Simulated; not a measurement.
# Cd2C (model cell, started as cuprite): phonon inputs changed, part 3 of 3

Which inputs matter for the phonons of Cd2C (model cell, started as cuprite), and which break the run?

DFT PBEsol, scalar-relativistic, plane waves, PAW.

So far, highest frequency on the path or at a solved wavevector (cm⁻¹): step 3 (the dispersion) 632.

The structure was built from a prototype and need not be the compound's stable phase.

### 5. Test: cold smearing 0.2 eV

The change under test: cold smearing 0.2 eV. Against the base run the input also has no typed dielectric and Born tensors.

The program narrowed the width to 0.0808 eV.

File input.yaml:

```yaml
crystal:
  lattice:
    - [4.8809957163, 0.0, 0.0]
    - [0.0, 4.8809957163, 0.0]
    - [0.0, 0.0, 4.8809957163]
  atoms:
    - { symbol: C, position: [0.0, 0.0, 0.0] }
    - { symbol: C, position: [0.5, 0.5, 0.5] }
    - { symbol: Cd, position: [0.25, 0.25, 0.25] }
    - { symbol: Cd, position: [0.75, 0.75, 0.25] }
    - { symbol: Cd, position: [0.75, 0.25, 0.75] }
    - { symbol: Cd, position: [0.25, 0.75, 0.75] }
kpoints:
  mp_grid: { grid: [6, 6, 6] }
hamiltonian:
  xc: pbesol
scf:
  occupations: { method: cold, width: 0.2 }
output:
  eigenvalues: true
phonons:
  method: dfpt
  qmesh: [2, 2, 2]
  temperatures: { t_max: 1000, t_step: 50 }
  qpath:
    path:
      - [[0.0, 0.0, 0.0], [0.0, 0.5, 0.0], [0.5, 0.5, 0.0], [0.0, 0.0, 0.0], [0.5, 0.5, 0.5], [0.0, 0.5, 0.0]]
      - [[0.5, 0.5, 0.5], [0.5, 0.5, 0.0]]
    npoints: 10
```

On the command line:

```console
dft run input.yaml --threads 8 --pin off --max-ram 14336MiB --backend cpu --events-out ev --progress --plain --runs-dir out
```

Numbers of over 12 decimals in the logs are rounded to 6 here.

Output:

```text
[...]
Crystal: 6 atoms, lattice volume = 116.285 Å³
Basis set: ecut = 420 eV, 2301 PW (Γ), exchange–correlation on 72×72×72 points (8 copies of the dense FFT grid, shifted against one another)
Bands: 53, of which v1, the nominal top of the filled ones, is band 44 counted from 1 (43 counted from 0)
Symmetry: 48 space group operations
k-points: 20 of 216
[...]
SCF iter   1: F=—  HF=-33223.982685 eV  |F-HF|=—  |Δ(HF+E_count)|=         —  Δρ=7.83e-3  dr2=8.50e-2  ethr=1.77e-3  ⟨swp⟩=6.3  Hψ=3678  notcnv=0  defer=1
[...]
SCF iter  19: F=-33224.078382 eV  HF=-33224.078382 eV  |F-HF|=0.00e0  |Δ(HF+E_count)|=  5.09e-11  S|Δr|=  5.87e-10  Δρ=3.91e-8  dr2=2.73e-12  ethr=1.00e-12  ⟨swp⟩=5.5  Hψ=4695  notcnv=0
SCF 1 converged in 19 iterations: F = -33224.078382 eV  dr2 = 2.73e-12
[...]
iter 1 solved again at ethr=2.08e-8 eV; its pass at ethr=3.10e-3 eV (dr2=1.83e-5 eV) is discarded
[...]
SCF iter  16: F=-33224.078382 eV  HF=-33224.078382 eV  |F-HF|=7.28e-12  |Δ(HF+E_count)|=  7.28e-12  S|Δr|=  1.63e-10  Δρ=2.39e-8  dr2=1.13e-12  ethr=1.00e-12  ⟨swp⟩=2.3  Hψ=2015  notcnv=0
SCF 2 converged in 16 iterations: F = -33224.078382 eV  dr2 = 1.13e-12
k-points: 40 of 216 (irreducible under 8 space group operations, time reversal used)
[...]
SCF iter   1: F=—  HF=-33224.078378 eV  |F-HF|=—  |Δ(HF+E_count)|=         —  Δρ=1.97e-7  dr2=7.74e-11  ethr=1.98e-8  ⟨swp⟩=3.2  Hψ=11488  notcnv=0  defer=278
eigensolver tolerance schedule: the retry pair's looser diagonalisation over-reported the residual by 225252.56 of it (diagonalisation noise at an unbounded share of the residual, at the tolerance the schedule requests for it); recorded, not acted on — ethr = c·dr2/N_el stays at c = 1.0e-1
[...]
SCF iter   2: F=—  HF=-33224.078383 eV  |F-HF|=—  |Δ(HF+E_count)|=   4.77e-6  Δρ=1.41e-7  dr2=3.77e-11  ethr=1.00e-12  ⟨swp⟩=10.2  Hψ=8784  notcnv=0
SCF iter   3: F=-33224.078383 eV  HF=-33224.078383 eV  |F-HF|=1.46e-11  |Δ(HF+E_count)|=    0.00e0  Δρ=7.14e-8  dr2=9.46e-12  ethr=1.00e-12  ⟨swp⟩=1.0  Hψ=4302  notcnv=0
SCF 3 converged in 3 iterations: F = -33224.078383 eV  dr2 = 9.46e-12
[...]
Bands: 45, of which v1, the nominal top of the filled ones, is band 44 counted from 1 (43 counted from 0)
k-points: 35
[...]
Eigensolver: Dense (35 Hₖ)
SCF iter   1: F=—  HF=-33223.979560 eV  |F-HF|=—  |Δ(HF+E_count)|=         —  Δρ=2.10e-4  dr2=1.76e-5  ethr=1.00e-1
[...]
SCF iter   4: F=-33223.979567 eV  HF=-33223.979567 eV  |F-HF|=2.20e-8  |Δ(HF+E_count)|=   7.98e-8  Δρ=7.41e-6  dr2=3.25e-8  ethr=5.64e-10
SCF 1 converged in 4 iterations: F = -33223.979567 eV  dr2 = 3.25e-8
[...]
WARN: eigensolver did not converge (k=14): 1 band(s) unlocked after 20 sweeps at ethr=2.07e-12 eV (storage-precision floor; scheduled 1.00e-12 eV) (lowest unlocked band 52, counted from 0; max residual 1.11e-3 eV among the unlocked bands, 1.11e-3 eV over every band; other slots of this pass that fall short are told together in one closing line; warning suppressed until the next SCF loop or pass starts)
WARN: eigensolver did not converge in 5 slots of this pass, the one above among them; of largest residual over every band (k=14): 1 band(s) unlocked (lowest unlocked band 52, counted from 0; max residual 1.11e-3 eV among the unlocked bands, 1.11e-3 eV over every band); of lowest unlocked band (k=14): band 52
[...]
SCF converged after 19 iterations
Stability not checked: this state was not tested for a lower state beside it, because cold or Methfessel-Paxton smearing, or corrected tetrahedra, fill the levels in a way that the test cannot read (fill_not_monotonic; see scf.lower_state_search)
Free energy (F): -33224.078382 eV
F+E_penalty+E_count: -33224.078383 eV  (lagrangian_ev)
[...]
Internal energy: -33224.078382 eV  (E = F + TS)
E sigma→0 (E₀):  -33224.078382 eV
Fermi energy:    10.451374 eV
Smearing:        width narrowed from 0.2000 eV (input) to 0.0808 eV after iteration 10, whose occupations did not sum to the number of electrons (Fermi level in a gap)
Step filling:    the computed levels leave a gap of 0.5821 eV = 7.2 smearing widths at the electron count; against every level under it full and every level over it empty, smearing changes F+E_penalty+E_count by -3.80e-8 meV and its σ→0 estimate by -1.65e-6 meV
[...]
--- Band table (eV; the first three rows and the last of 20) ---
  k-point 0: bands = [... 40 lower, 8.9684, 9.5364, 9.5364, 9.5364, 10.6771, 10.6771, 11.5690, 16.7381, ... 5 higher]
  k-point 1: bands = [... 40 lower, 8.9716, 8.9716, 9.6082, 9.6082, 10.9398, 11.9229, 12.2301, 15.7964, ... 5 higher]
  k-point 2: bands = [... 40 lower, 8.9862, 8.9862, 9.7386, 9.7386, 11.6871, 13.3361, 13.7471, 14.2529, ... 5 higher]
  k-point 19: bands = [... 40 lower, 7.6515, 7.7408, 7.7408, 7.7408, 13.5511, 13.5511, 13.5511, 15.9525, ... 5 higher]
[...]
ASR residual: 3.804e-5 → 0.000e0 eV/Å²; symmetrization residual: 2.382e-7 eV/Å²
  ASR residual per site (eV/Å²): 3.80e-5 3.80e-5 8.83e-6 8.83e-6 8.83e-6 8.83e-6
[...]
Unit cell's response to a homogeneous field: 3 representative field directions (Σ response iterations 12)
  ε∞ (high-frequency dielectric tensor):
       12.265381     0.000000     0.000000
        0.000000    12.265381     0.000000
        0.000000     0.000000    12.265381
  ε⁰ (static dielectric tensor): not given — the deck does not say what the cell's rigid motions are, and on a molecule in a box or a wire the rigid rotations would enter the sum over the modes at Γ. For a crystal or a slab, whose only rigid motions are the translations, set phonons.rigid_motions: translations.
  Born effective charges Z* (e; rows j = field, columns β = displacement):
    site 0:
        -2.56920    0.00000    0.00000
        -0.00000   -2.56920   -0.00000
         0.00000    0.00000   -2.56920
    site 1:
        -2.56920   -0.00000   -0.00000
        -0.00000   -2.56920   -0.00000
         0.00000   -0.00000   -2.56920
    site 2:
         1.28460    0.76637    0.76637
         0.76637    1.28460    0.76637
         0.76637    0.76637    1.28460
    site 3:
         1.28460    0.76637   -0.76637
         0.76637    1.28460   -0.76637
        -0.76637   -0.76637    1.28460
    site 4:
         1.28460   -0.76637    0.76637
        -0.76637    1.28460   -0.76637
         0.76637   -0.76637    1.28460
    site 5:
         1.28460   -0.76637   -0.76637
        -0.76637    1.28460    0.76637
        -0.76637    0.76637    1.28460
  Z* charge neutrality: 6.755e-3 e pre-enforcement
  solved inside a basis spanned on the 6×6×6 k-mesh, on 10×10×10 k-points transformed towards the longest dipole: ε∞ is read to err by 4.9e-2, Z* by 2.3e-2 e; Z* is corrected for what the basis lacks
  optical modes at Γ without the LO–TO term, one row a degenerate level:
      ω (cm⁻¹)  modes    IR ((D/Å)²/amu)
         56.87      3             0.0000
        113.06      3             0.3603
        117.63      2             0.0000
        237.26      1             0.0000
        533.11      3             0.0000
        598.39      3            82.6693
  optical modes at Γ + LO–TO along q̂ = [1.0000, 0.0000, 0.0000]:
      ω (cm⁻¹)  modes    IR ((D/Å)²/amu)
         56.87      3             0.0000
        113.06      2             0.2402
        113.77      1             0.0958
        117.63      2             0.0000
        237.26      1             0.0000
        533.11      3             0.0000
        598.39      2            55.1129
        631.90      1            27.5807
  optical modes at Γ + LO–TO along q̂ = [0.0000, 1.0000, 0.0000]:
      ω (cm⁻¹)  modes    IR ((D/Å)²/amu)
         56.87      3             0.0000
        113.06      2             0.2402
        113.77      1             0.0958
        117.63      2             0.0000
        237.26      1             0.0000
        533.11      3             0.0000
        598.39      2            55.1129
        631.90      1            27.5807
  optical modes at Γ + LO–TO along q̂ = [0.0000, 0.0000, 1.0000]:
      ω (cm⁻¹)  modes    IR ((D/Å)²/amu)
         56.87      3             0.0000
        113.06      2             0.2402
        113.77      1             0.0958
        117.63      2             0.0000
        237.26      1             0.0000
        533.11      3             0.0000
        598.39      2            55.1129
        631.90      1            27.5807
--- Phonons (arbitrary-q DFPT): 4 irreducible q on the 2×2×2 mesh ---
[...]
interpolated dispersion: 63 rows × 18 modes
[...]
```

Run time: 95 s. Hardware: 8 threads of Arm Neoverse V2, shared host; peak memory 1.9 GiB.

This step gave:

```
gap on the k-mesh                                     : 0.5821 eV
sum-rule residual before enforcement                  : 3.80e-5 eV/Å²
miss of the charge sum rule                           : 0.006755 e
estimated error of the dielectric tensor              : 0.04873
estimated error of the Born charges                   : 0.02288 e
lowest mode on the q mesh (acoustic modes at Γ apart) : 33.41 cm⁻¹
```

Frequencies (cm⁻¹) solved at each irreducible wavevector; negative means imaginary. Frequencies by wavevector, by row:

```tsv
q in reciprocal lattice units	star	mode 1	mode 2	mode 3	mode 4	mode 16	mode 17	mode 18
0 0 0	1	0	0	0	56.9	598.4	598.4	598.4
0 0 -0.5	3	43.4	43.4	67.2	67.2	585.6	591.7	591.7
0 -0.5 -0.5	3	33.4	33.4	70.8	70.8	569.8	574.7	574.7
-0.5 -0.5 -0.5	1	47.1	47.1	47.1	52.1	617.7	617.7	617.7
```

Without the LO-TO term. Patterns of degenerate modes are one choice out of their space. The modes at Γ (shares of kinetic energy by element, %):

```tsv
mode	frequency (cm⁻¹)	symmetry	C %	Cd %
1	0.0	acoustic	5	95
2	0.0	acoustic	5	95
3	0.0	acoustic	5	95
4	56.9	T2u	0	100
5	56.9	T2u	0	100
6	56.9	T2u	0	100
7	113.1	T1u	6	94
8	113.1	T1u	6	94
9	113.1	T1u	6	94
10	117.6	Eu	0	100
11	117.6	Eu	0	100
12	237.3	A2u	0	100
13	533.1	T2g	100	0
14	533.1	T2g	100	0
15	533.1	T2g	100	0
16	598.4	T1u	89	11
17	598.4	T1u	89	11
18	598.4	T1u	89	11
```

With cold smearing 0.2 eV the modes on the same q mesh, paired by rank, move by less than 0.1 cm⁻¹.

### 6. What came out

```yaml
highest_optical_mode_at_the_zone_centre_no_lo_to_term_base: 598 cm⁻¹
lowest_optical_zone_centre_mode_base: 56.9 cm⁻¹
highest_optical_mode_at_the_zone_centre_no_lo_to_term_scf_threshold_1e_05_ev: 598 cm⁻¹
lowest_optical_zone_centre_mode_scf_threshold_1e_05_ev: 56.9 cm⁻¹
highest_optical_mode_at_the_zone_centre_no_lo_to_term_cold_smearing_0p2_ev: 598 cm⁻¹
lowest_optical_zone_centre_mode_cold_smearing_0p2_ev: 56.9 cm⁻¹
```

In words: With SCF threshold 1e-05 eV the modes on the same q mesh, paired by rank, move by less than 0.1 cm⁻¹. With cold smearing 0.2 eV the modes on the same q mesh, paired by rank, move by less than 0.1 cm⁻¹. With the field response the log warns that the k mesh is coarse for the force constants too, so the frequencies may not be converged. The program warns that the interpolation holds no quadrupole term, so branches close to Γ can be off in this crystal. The starting cell was built on a prototype and not taken from a measurement, so the phase need not exist. These are harmonic frequencies at zero temperature: anharmonic shifts, linewidths and thermal expansion are left out.

[Logs are printed without paths, hosts, clocks, repeated set-up lines and the standing remarks that a program may print on its own settings, such as how far it seeks lower states.]

[Hosts, paths, dates, database ids (printed as entryN), source tags and the programs' standing remarks are cut or masked in the printed files.]
